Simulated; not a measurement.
Records of electronic-structure calculations.

```cif
data_labr2
_symmetry_space_group_name_H-M 'P 1'
_symmetry_Int_Tables_number 1
_cell_length_a 4.0834
_cell_length_b 4.0834
_cell_length_c 21.8629
_cell_angle_alpha 90.000
_cell_angle_beta 90.000
_cell_angle_gamma 120.000
_cell_volume 315.70
loop_
_atom_site_label
_atom_site_type_symbol
_atom_site_fract_x
_atom_site_fract_y
_atom_site_fract_z
_atom_site_occupancy
Br1 Br 0.33333 0.66667 0.41166 1
La2 La 0.00000 0.00000 0.50000 1
Br3 Br 0.33333 0.66667 0.58834 1
_calc_subject '2H-LaBr2 monolayer in a perpendicular field'
_calc_method 'plane-wave DFT, PBE-D3(BJ), built-in PAW (set soft_1); PAW set soft_1 (and 1 further level or step)'
_calc_program 'unnamed code'
_calc_settings_of_one_run 'cutoff 420 eV, 12×12×1 k-mesh, smearing width 0.02585 eV, collinear spin, 1 layers, stack 2H-LaBr2 monolayer, PAW set soft 1, starting moments 0.02 0.36 0.02 μB'
_calc_cost '4 runs, 2.6 min in all on 2 threads of Intel Xeon Platinum 8488C (Sapphire Rapids), shared host (the runs of this entry)'
_calc_notes 'The run is spin-polarised, with a total moment of 1.00 μB a cell (absolute 1.02). The program’s warnings: stability check not made and xc potential rough in thin density. Semilocal functionals give gaps that are too small, and excitons are not included. Spin-orbit coupling is left out, which matters for the bands of elements this heavy.'
_calc_gap_without_field '0.573 eV'
_calc_ionisation_energy_upper_face '4.13 eV'
_calc_electron_affinity_upper_face '3.56 eV'
_calc_equivalent_conductor_thickness_atoms_held '5.20 Å'
```

[Logs are printed without paths, hosts, clocks, repeated set-up lines and the standing remarks that a program may print on its own settings, such as how far it seeks lower states.]

[Hosts, paths, dates, database ids (printed as entryN), source tags and the programs' standing remarks are cut or masked in the printed files.]

[Maps of the electrostatic potential energy from the program leave out the sawtooth potential of an applied field or a dipole correction, so their vacuum need not be flat; planar profiles and work functions include it.]
